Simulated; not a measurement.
# Gaps and decay in BaTiO3/SrTiO3 stacks, part 4 of 7

Aim: gap, minibands and decay constants of BaTiO3/SrTiO3 superlattices of several periods. The crystals are BaTiO3 perovskite(001) and SrTiO3 perovskite(001), on a common net of side 4.03 Å (+0.0 % and +2.3 % against typed lattice constants near PBE's). Layer spacings come from each crystal relaxed along the normal on that net, and the joins take the mean spacing. The stacks are then relaxed. The first steps treat the bulk crystals alone.

PBE DFT, plane waves, PAW files (the session's first sound run).

So far, gap on the k-mesh (eV): step 3 (band edges, strain 0, crystal BaTiO3 perovskite(001)) 1.77; step 5 (band edges, strain 0.0228, crystal SrTiO3 perovskite(001)) 1.72.

## 9. Relaxation, stack BaTiO3 4 / SrTiO3 4, atomic layers of each crystal 4×4

This step: PBE DFT, plane waves, PAW files.

System of this step: BaTiO3 (4) / SrTiO3 (4). The cell holds 20 atoms: 12 O, 4 Ti, 2 Ba and 2 Sr. Cell: a = 4.030 Å, b = 4.030 Å, c = 15.788 Å, α = 90.0°, β = 90.0°, γ = 90.0°. Regions: 0: BaTiO3, 10 atoms (6 O, 2 Ti and 2 Ba); 1: SrTiO3, 10 atoms (6 O, 2 Ti and 2 Sr). The structure's axis is c.

The stack is relaxed at a fixed cell, since the spacings at the joins were only estimated. The total length stays as laid.

input.yaml

```yaml
crystal:
  lattice:
    - [4.03, 0.0, 0.0]
    - [0.0, 4.03, 0.0]
    - [0.0, 0.0, 15.7882222728]
  atoms:
    - { symbol: O, position: [0.5, 0.0, 0.0] }
    - { symbol: O, position: [0.0, 0.5, 0.0] }
    - { symbol: Ti, position: [0.5, 0.5, 0.0] }
    - { symbol: O, position: [0.5, 0.5, 0.1270550784] }
    - { symbol: Ba, position: [0.0, 0.0, 0.1270550784] }
    - { symbol: O, position: [0.5, 0.0, 0.2541101568] }
    - { symbol: O, position: [0.0, 0.5, 0.2541101568] }
    - { symbol: Ti, position: [0.5, 0.5, 0.2541101568] }
    - { symbol: O, position: [0.5, 0.5, 0.3811652351] }
    - { symbol: Ba, position: [0.0, 0.0, 0.3811652351] }
    - { symbol: O, position: [0.5, 0.0, 0.5061652351] }
    - { symbol: O, position: [0.0, 0.5, 0.5061652351] }
    - { symbol: Ti, position: [0.5, 0.5, 0.5061652351] }
    - { symbol: O, position: [0.5, 0.5, 0.6291101568] }
    - { symbol: Sr, position: [0.0, 0.0, 0.6291101568] }
    - { symbol: O, position: [0.5, 0.0, 0.7520550784] }
    - { symbol: O, position: [0.0, 0.5, 0.7520550784] }
    - { symbol: Ti, position: [0.5, 0.5, 0.7520550784] }
    - { symbol: O, position: [0.5, 0.5, 0.875] }
    - { symbol: Sr, position: [0.0, 0.0, 0.875] }
kpoints:
  mp_grid: { grid: [6, 6, 2] }
scf:
  occupations: { method: fixed }
  max_iter: 120
hamiltonian:
  xc: pbe
output:
  eigenvalues: false
  forces: true
relax:
  f_tol: 0.02
  max_steps: 40
```

Launch:

```sh
> dft run input.yaml --threads 8 --pin off --max-ram 20480MiB --backend cpu --events-out ev --progress --plain --runs-dir out
```

Numbers of over 12 decimals in the logs are rounded to 6 here.

Output:

```text
[...]
Crystal: 20 atoms, lattice volume = 256.415 Å³
Basis set: ecut = 420 eV, 5037 PW (Γ), exchange–correlation on 54×54×216 points (8 copies of the dense FFT grid, shifted against one another)
Bands: 100, of which v1, the nominal top of the filled ones, is band 80 counted from 1 (79 counted from 0)
Symmetry: 8 space group operations
[...]
k-points: 20 of 72
[...]
SCF iter   1: F=—  HF=-35827.958794 eV  |F-HF|=—  |Δ(HF+E_count)|=         —  Δρ=1.94e-3  dr2=2.68e-2  ethr=1.77e-3  ⟨swp⟩=4.8  Hψ=6932  notcnv=0  defer=316
[...]
SCF iter   6: F=-35827.957699 eV  HF=-35827.957702 eV  |F-HF|=2.79e-6  |Δ(HF+E_count)|=   5.79e-7  Δρ=5.46e-5  dr2=6.50e-6  ethr=6.25e-9  ⟨swp⟩=4.9  Hψ=7732  notcnv=0
SCF 1 converged in 6 iterations: F = -35827.957699 eV  dr2 = 6.50e-6
[...]
relax step   1: F+E_penalty+E_count = -35827.95769875 eV  Δ(F+E_penalty+E_count) = +0.000e0 eV  max|allowed force component| = 4.252e-1 eV/Å  Δτ_max = 0.0000 Å  (6 SCF iters, dr2 threshold 1.00e-5 eV, accepted)
[...]
SCF iter   7: F=-35827.975794 eV  HF=-35827.975793 eV  |F-HF|=5.49e-7  |Δ(HF+E_count)|=   1.80e-6  Δρ=2.28e-5  dr2=1.10e-6  ethr=7.06e-9  ⟨swp⟩=4.0  Hψ=6006  notcnv=0
SCF 2 converged in 7 iterations: F = -35827.975794 eV  dr2 = 1.10e-6
relax step   2: F+E_penalty+E_count = -35827.97579362 eV  Δ(F+E_penalty+E_count) = -1.809e-2 eV  max|allowed force component| = 5.205e-1 eV/Å  Δτ_max = 0.0592 Å  (7 SCF iters, dr2 threshold 1.13e-5 eV, accepted)
SCF iter   1: F=—  HF=-35827.996631 eV  |F-HF|=—  |Δ(HF+E_count)|=         —  Δρ=2.10e-3  dr2=3.28e-2  ethr=5.24e-5  ⟨swp⟩=4.7  Hψ=4021  notcnv=0  defer=339
[...]
SCF iter   6: F=-35827.987620 eV  HF=-35827.987629 eV  |F-HF|=9.44e-6  |Δ(HF+E_count)|=   3.23e-8  Δρ=7.28e-5  dr2=1.39e-5  ethr=1.06e-8  ⟨swp⟩=4.6  Hψ=6872  notcnv=0
SCF 3 converged in 6 iterations: F = -35827.987620 eV  dr2 = 1.39e-5
relax step   3: F+E_penalty+E_count = -35827.98761961 eV  Δ(F+E_penalty+E_count) = -1.183e-2 eV  max|allowed force component| = 2.251e-1 eV/Å  Δτ_max = 0.0382 Å  (6 SCF iters, dr2 threshold 1.69e-5 eV, accepted)
[... from here on, the SCF cycles and remarks between the steps are left out ...]
relax step   4: F+E_penalty+E_count = -35827.99257019 eV  Δ(F+E_penalty+E_count) = -4.951e-3 eV  max|allowed force component| = 3.156e-2 eV/Å  Δτ_max = 0.0191 Å  (5 SCF iters, dr2 threshold 9.48e-6 eV, accepted)
relax step   5: F+E_penalty+E_count = -35827.99262133 eV  Δ(F+E_penalty+E_count) = -5.114e-5 eV  max|allowed force component| = 2.857e-2 eV/Å  Δτ_max = 0.0032 Å  (6 SCF iters, accepted)
relax step   6: F+E_penalty+E_count = -35827.99264697 eV  Δ(F+E_penalty+E_count) = -2.564e-5 eV  max|allowed force component| = 4.197e-3 eV/Å  Δτ_max = 0.0016 Å  (5 SCF iters, accepted)
relax step   7: F+E_penalty+E_count = -35827.99264804 eV  Δ(F+E_penalty+E_count) = -1.073e-6 eV  max|allowed force component| = 2.903e-3 eV/Å  Δτ_max = 0.0002 Å  (4 SCF iters, accepted)
relax step   8: F+E_penalty+E_count = -35827.99265051 eV  Δ(F+E_penalty+E_count) = -2.469e-6 eV  max|allowed force component| = 5.196e-3 eV/Å  Δτ_max = 0.0003 Å  (4 SCF iters, accepted)
relax step   9: F+E_penalty+E_count = -35827.99266421 eV  Δ(F+E_penalty+E_count) = -1.370e-5 eV  max|allowed force component| = 1.983e-2 eV/Å  Δτ_max = 0.0014 Å  (5 SCF iters, accepted)
relax step  10: F+E_penalty+E_count = -35827.95432296 eV  Δ(F+E_penalty+E_count) = +3.834e-2 eV  max|allowed force component| = 1.278e0 eV/Å  Δτ_max = 0.1140 Å  (10 SCF iters, rejected (line search))
relax step  11: F+E_penalty+E_count = -35827.99268359 eV  Δ(F+E_penalty+E_count) = -1.938e-5 eV  max|allowed force component| = 3.275e-2 eV/Å  Δτ_max = 0.0013 Å  (10 SCF iters, accepted)
relax step  12: F+E_penalty+E_count = -35827.99290500 eV  Δ(F+E_penalty+E_count) = -2.214e-4 eV  max|allowed force component| = 4.885e-2 eV/Å  Δτ_max = 0.0030 Å  (5 SCF iters, dr2 threshold 1.07e-6 eV, accepted)
relax step  13: F+E_penalty+E_count = -35827.99333502 eV  Δ(F+E_penalty+E_count) = -4.300e-4 eV  max|allowed force component| = 1.080e-1 eV/Å  Δτ_max = 0.0069 Å  (5 SCF iters, dr2 threshold 2.39e-6 eV, accepted)
relax step  14: F+E_penalty+E_count = -35827.99395137 eV  Δ(F+E_penalty+E_count) = -6.164e-4 eV  max|allowed force component| = 1.778e-1 eV/Å  Δτ_max = 0.0077 Å  (4 SCF iters, dr2 threshold 1.17e-5 eV, accepted)
relax step  15: F+E_penalty+E_count = -35827.99469074 eV  Δ(F+E_penalty+E_count) = -7.394e-4 eV  max|allowed force component| = 2.610e-1 eV/Å  Δτ_max = 0.0161 Å  (5 SCF iters, dr2 threshold 3.16e-5 eV, accepted)
relax step  16: F+E_penalty+E_count = -35828.00334943 eV  Δ(F+E_penalty+E_count) = -8.659e-3 eV  max|allowed force component| = 2.487e-1 eV/Å  Δτ_max = 0.0199 Å  (5 SCF iters, dr2 threshold 6.81e-5 eV, accepted)
relax step  17: F+E_penalty+E_count = -35828.01227220 eV  Δ(F+E_penalty+E_count) = -8.923e-3 eV  max|allowed force component| = 2.263e-1 eV/Å  Δτ_max = 0.0301 Å  (6 SCF iters, dr2 threshold 5.62e-5 eV, accepted)
relax step  18: F+E_penalty+E_count = -35828.01963209 eV  Δ(F+E_penalty+E_count) = -7.360e-3 eV  max|allowed force component| = 1.272e-1 eV/Å  Δτ_max = 0.0142 Å  (5 SCF iters, dr2 threshold 4.24e-5 eV, accepted)
relax step  19: F+E_penalty+E_count = -35828.02203070 eV  Δ(F+E_penalty+E_count) = -2.399e-3 eV  max|allowed force component| = 3.191e-2 eV/Å  Δτ_max = 0.0116 Å  (6 SCF iters, dr2 threshold 5.11e-6 eV, accepted)
relax step  20: F+E_penalty+E_count = -35828.02219971 eV  Δ(F+E_penalty+E_count) = -1.690e-4 eV  max|allowed force component| = 2.846e-2 eV/Å  Δτ_max = 0.0072 Å  (7 SCF iters, accepted)
SCF iter   1: F=—  HF=-35828.023776 eV  |F-HF|=—  |Δ(HF+E_count)|=         —  Δρ=3.06e-4  dr2=2.17e-4  ethr=7.58e-7  ⟨swp⟩=2.0  Hψ=3859  notcnv=0  defer=337
[...]
SCF iter   6: F=-35828.022308 eV  HF=-35828.022308 eV  |F-HF|=1.10e-8  |Δ(HF+E_count)|=   7.66e-8  Δρ=4.60e-6  dr2=4.89e-8  ethr=6.25e-11  ⟨swp⟩=3.9  Hψ=8191  notcnv=0
SCF 21 converged in 6 iterations: F = -35828.022308 eV  dr2 = 4.89e-8
relax step  21: F+E_penalty+E_count = -35828.02230832 eV  Δ(F+E_penalty+E_count) = -1.086e-4 eV  max|allowed force component| = 9.396e-3 eV/Å  Δτ_max = 0.0023 Å  (6 SCF iters, accepted)
SCF converged after 6 iterations
Free energy (F): -35828.022308 eV
[...]
Internal energy: -35828.022308 eV  (E = F + TS)
E sigma→0 (E₀):  -35828.022308 eV
Fermi energy:    9.665283 eV
[...]
--- Forces (eV/Å), atoms counted from 1 ---
  atom   1  O      0.00000000     0.00000000    -0.00007139
  atom   2  O      0.00000000     0.00000000    -0.00007139
  atom   3  Ti    -0.00000000     0.00000000     0.00382201
  atom   4  O      0.00000000     0.00000000     0.00847806
  atom   5  Ba     0.00000000     0.00000000    -0.00354587
  atom   6  O     -0.00000000     0.00000000    -0.00088523
  atom   7  O      0.00000000     0.00000000    -0.00088523
  atom   8  Ti    -0.00000000     0.00000000    -0.00184231
  atom   9  O     -0.00000000     0.00000000     0.00460557
  atom  10  Ba     0.00000000     0.00000000     0.00150315
  atom  11  O      0.00000000     0.00000000     0.00004583
  atom  12  O      0.00000000     0.00000000     0.00004583
  atom  13  Ti     0.00000000     0.00000000    -0.00367219
  atom  14  O     -0.00000000     0.00000000     0.00310445
  atom  15  Sr     0.00000000     0.00000000    -0.00191047
  atom  16  O      0.00000000     0.00000000    -0.00066311
  atom  17  O      0.00000000     0.00000000    -0.00066311
  atom  18  Ti    -0.00000000     0.00000000    -0.00014152
  atom  19  O      0.00000000     0.00000000    -0.00938847
  atom  20  Sr     0.00000000     0.00000000     0.00228927
  max |Σ_I F_I| component: 1.54e-4 eV/Å
--- Relaxed structure (21 steps of the walk, 20 accepted, 0 SCFs on fresh bases) ---
  F+E_penalty+E_count = -35828.02230832 eV   max|allowed force component| = 9.396e-3 eV/Å
  atoms:
    - { symbol: O, position: [0.5, 0.0, -0.00137465] }
    - { symbol: O, position: [0, 0.5, -0.00137465] }
    - { symbol: Ti, position: [0.5, 0.5, -0.00588869] }
    - { symbol: O, position: [0.5, 0.5, 0.129809] }
    - { symbol: Ba, position: [0, 0.0, 0.124055] }
    - { symbol: O, position: [0.5, 0.0, 0.254711] }
    - { symbol: O, position: [0, 0.5, 0.254711] }
    - { symbol: Ti, position: [0.5, 0.5, 0.248500] }
    - { symbol: O, position: [0.5, 0.5, 0.384122] }
    - { symbol: Ba, position: [0, 0.0, 0.378901] }
    - { symbol: O, position: [0.5, 0.0, 0.511218] }
    - { symbol: O, position: [0, 0.5, 0.511218] }
    - { symbol: Ti, position: [0.5, 0.5, 0.503548] }
    - { symbol: O, position: [0.5, 0.5, 0.632206] }
    - { symbol: Sr, position: [0, 0.0, 0.627199] }
    - { symbol: O, position: [0.5, 0.0, 0.755183] }
    - { symbol: O, position: [0, 0.5, 0.755183] }
    - { symbol: Ti, position: [0.5, 0.5, 0.749121] }
    - { symbol: O, position: [0.5, 0.5, 0.877919] }
    - { symbol: Sr, position: [0, 0.0, 0.872687] }
[...]
```

Wall time 1.7 min (8 threads of Intel Xeon at 2.70GHz, shared host); peak memory 1.4 GiB; 12 min of CPU time.

Relaxation path:

| step | energy less that of the first step (eV) | largest force component (eV/Å) |
| --- | --- | --- |
| 1 | 0.0000 | 0.4252 |
| 2 | -0.0181 | 0.5205 |
| 3 | -0.0299 | 0.2251 |
| 4 | -0.0349 | 0.0316 |
| 5 | -0.0349 | 0.0286 |
| 6 | -0.0349 | 0.0042 |
| 7 | -0.0349 | 0.0029 |
| 8 | -0.0350 | 0.0052 |
| 9 | -0.0350 | 0.0198 |
| 10 | 0.0034 | 1.2779 |
| 11 | -0.0350 | 0.0327 |
| 12 | -0.0352 | 0.0488 |
| 13 | -0.0356 | 0.1080 |
| 14 | -0.0363 | 0.1778 |
| 15 | -0.0370 | 0.2610 |
| 16 | -0.0457 | 0.2487 |
| 17 | -0.0546 | 0.2263 |
| 18 | -0.0619 | 0.1272 |
| 19 | -0.0643 | 0.0319 |
| 20 | -0.0645 | 0.0285 |
| 21 | -0.0646 | 0.0094 |

Relaxation step 10 was tried and not accepted.

The run keeps the 8 symmetry operations that it works with, so distortions that break them were not tested.

The atoms that moved most (Å):

| atom | dx | dy | dz | length |
| --- | --- | --- | --- | --- |
| Ti3 | 0.000 | 0.000 | -0.093 | 0.093 |
| Ti8 | 0.000 | 0.000 | -0.089 | 0.089 |
| O11 | 0.000 | 0.000 | 0.080 | 0.080 |
| O12 | 0.000 | 0.000 | 0.080 | 0.080 |
| O16 | 0.000 | 0.000 | 0.049 | 0.049 |
| O17 | 0.000 | 0.000 | 0.049 | 0.049 |
| O14 | 0.000 | 0.000 | 0.049 | 0.049 |
| Ba5 | 0.000 | 0.000 | -0.047 | 0.047 |

The relaxed structure:

```cif
data_structure
_symmetry_space_group_name_H-M 'P 1'
_symmetry_Int_Tables_number 1
_cell_length_a 4.0300
_cell_length_b 4.0300
_cell_length_c 15.7882
_cell_angle_alpha 90.000
_cell_angle_beta 90.000
_cell_angle_gamma 90.000
_cell_volume 256.41
loop_
_atom_site_label
_atom_site_type_symbol
_atom_site_fract_x
_atom_site_fract_y
_atom_site_fract_z
_atom_site_occupancy
O1 O 0.50000 0.00000 0.99863 1
O2 O 0.00000 0.50000 0.99863 1
Ti3 Ti 0.50000 0.50000 0.99411 1
O4 O 0.50000 0.50000 0.12981 1
Ba5 Ba 0.00000 0.00000 0.12405 1
O6 O 0.50000 0.00000 0.25471 1
O7 O 0.00000 0.50000 0.25471 1
Ti8 Ti 0.50000 0.50000 0.24850 1
O9 O 0.50000 0.50000 0.38412 1
Ba10 Ba 0.00000 0.00000 0.37890 1
O11 O 0.50000 0.00000 0.51122 1
O12 O 0.00000 0.50000 0.51122 1
Ti13 Ti 0.50000 0.50000 0.50355 1
O14 O 0.50000 0.50000 0.63221 1
Sr15 Sr 0.00000 0.00000 0.62720 1
O16 O 0.50000 0.00000 0.75518 1
O17 O 0.00000 0.50000 0.75518 1
Ti18 Ti 0.50000 0.50000 0.74912 1
O19 O 0.50000 0.50000 0.87792 1
Sr20 Sr 0.00000 0.00000 0.87269 1
```

This step gave:

* free energy: -35828.0223 eV
* Fermi energy: 9.665 eV

The largest force component on a free atom ends at 0.0094 eV/Å.

## 10. Band edges of the superlattice, atomic layers of each crystal 4×4, k-mesh 6×6×2

Another period, with its own band edges.

input.yaml

```yaml
crystal:
  lattice:
    - [4.03, 0.0, 0.0]
    - [0.0, 4.03, 0.0]
    - [0.0, 0.0, 15.7882222728]
  atoms:
    - { symbol: O, position: [0.5, 0.0, -0.0013746524] }
    - { symbol: O, position: [0.0, 0.5, -0.0013746524] }
    - { symbol: Ti, position: [0.5, 0.5, -0.0058886934] }
    - { symbol: O, position: [0.5, 0.5, 0.1298094785] }
    - { symbol: Ba, position: [0.0, 0.0, 0.1240549017] }
    - { symbol: O, position: [0.5, 0.0, 0.2547109445] }
    - { symbol: O, position: [0.0, 0.5, 0.2547109445] }
    - { symbol: Ti, position: [0.5, 0.5, 0.248500426] }
    - { symbol: O, position: [0.5, 0.5, 0.3841218984] }
    - { symbol: Ba, position: [0.0, 0.0, 0.3789008689] }
    - { symbol: O, position: [0.5, 0.0, 0.5112179856] }
    - { symbol: O, position: [0.0, 0.5, 0.5112179856] }
    - { symbol: Ti, position: [0.5, 0.5, 0.5035479104] }
    - { symbol: O, position: [0.5, 0.5, 0.6322059121] }
    - { symbol: Sr, position: [0.0, 0.0, 0.6271987728] }
    - { symbol: O, position: [0.5, 0.0, 0.7551825435] }
    - { symbol: O, position: [0.0, 0.5, 0.7551825435] }
    - { symbol: Ti, position: [0.5, 0.5, 0.7491212164] }
    - { symbol: O, position: [0.5, 0.5, 0.877919184] }
    - { symbol: Sr, position: [0.0, 0.0, 0.8726868331] }
kpoints:
  mp_grid: { grid: [6, 6, 2] }
  band_path: { path: [VBM, CBM], npoints: 24 }
scf:
  occupations: { method: fixed }
  max_iter: 120
hamiltonian:
  xc: pbe
output:
  eigenvalues: true
  write_potential: true
  write_density: true
  volumetric_format: npy
```

Output:

```text
[...]
Crystal: 20 atoms, lattice volume = 256.415 Å³
Basis set: ecut = 420 eV, 5037 PW (Γ)
Bands: 100, of which v1, the nominal top of the filled ones, is band 80 counted from 1 (79 counted from 0)
Symmetry: 8 space group operations
[...]
k-points: 20 of 72
[...]
SCF iter   1: F=—  HF=-35828.023036 eV  |F-HF|=—  |Δ(HF+E_count)|=         —  Δρ=2.02e-3  dr2=2.90e-2  ethr=1.77e-3  ⟨swp⟩=4.8  Hψ=7398  notcnv=0  defer=306
[...]
SCF iter   9: F=-35828.024011 eV  HF=-35828.024011 eV  |F-HF|=4.65e-9  |Δ(HF+E_count)|=   2.92e-9  Δρ=2.96e-6  dr2=2.98e-8  ethr=6.25e-11  ⟨swp⟩=11.8  Hψ=10643  notcnv=0
SCF 1 converged in 9 iterations: F = -35828.024011 eV  dr2 = 2.98e-8
[...]
SCF converged after 9 iterations
Free energy (F): -35828.024011 eV
[...]
Internal energy: -35828.024011 eV  (E = F + TS)
E sigma→0 (E₀):  -35828.024011 eV
Fermi energy:    9.665454 eV
[...]
--- Band table (eV; the first three rows and the last of 20) ---
  k-point 0: bands = [... 76 lower, 9.1182, 9.2975, 9.3112, 9.3112, 11.4611, 11.5336, 11.5455, 11.6414, ... 16 higher]
  k-point 1: bands = [... 76 lower, 9.2155, 9.2155, 9.2749, 9.2749, 11.4699, 11.5030, 11.5727, 11.6360, ... 16 higher]
  k-point 2: bands = [... 76 lower, 8.9094, 8.9415, 9.1129, 9.2160, 11.7202, 11.9497, 11.9950, 12.0051, ... 16 higher]
  k-point 19: bands = [... 76 lower, 9.5837, 9.5870, 9.6235, 9.6640, 13.2420, 13.2420, 13.2751, 13.2751, ... 16 higher]
```

Run time: 61 s. Hardware: 8 threads; peak memory 1.9 GiB; 7.6 min of CPU time.

Numbers from this step:

| Quantity | Value |
| --- | --- |
| free energy | -35828.0240 eV |
| gap on the k-mesh | 1.796 eV |
| gap on path | 1.796 eV, by band count; negative where bands overlap |
| edge places on path | 0, 1.103 1/A along the path |

The electronic bands at the labelled points (eV, zero at the Fermi level (highest filled level under fixed occupations); v1 is the highest filled band, c1 the lowest empty one):

| point | v4 | v3 | v2 | v1 | c1 | c2 | c3 | c4 |
| --- | --- | --- | --- | --- | --- | --- | --- | --- |
| VBM | -0.05 | -0.03 | -0.03 | 0.00 | 3.51 | 3.51 | 3.79 | 3.79 |
| halfway | -0.63 | -0.59 | -0.57 | -0.53 | 2.69 | 2.86 | 3.06 | 3.12 |
| CBM | -0.55 | -0.37 | -0.35 | -0.35 | 1.80 | 1.87 | 1.88 | 1.98 |

The searched edges give 1.80 eV, as on the mesh.

For the gap on the k-mesh, step 7 gave 1.74 eV; this run, with 20 atoms and atomic layers of each crystal 4×4, gives 1.80 eV.

(Part 4 of 7 ends here.)

[Logs are printed without paths, hosts, clocks, repeated set-up lines and the standing remarks that a program may print on its own settings, such as how far it seeks lower states.]

[Hosts, paths, dates, database ids (printed as entryN), source tags and the programs' standing remarks are cut or masked in the printed files.]
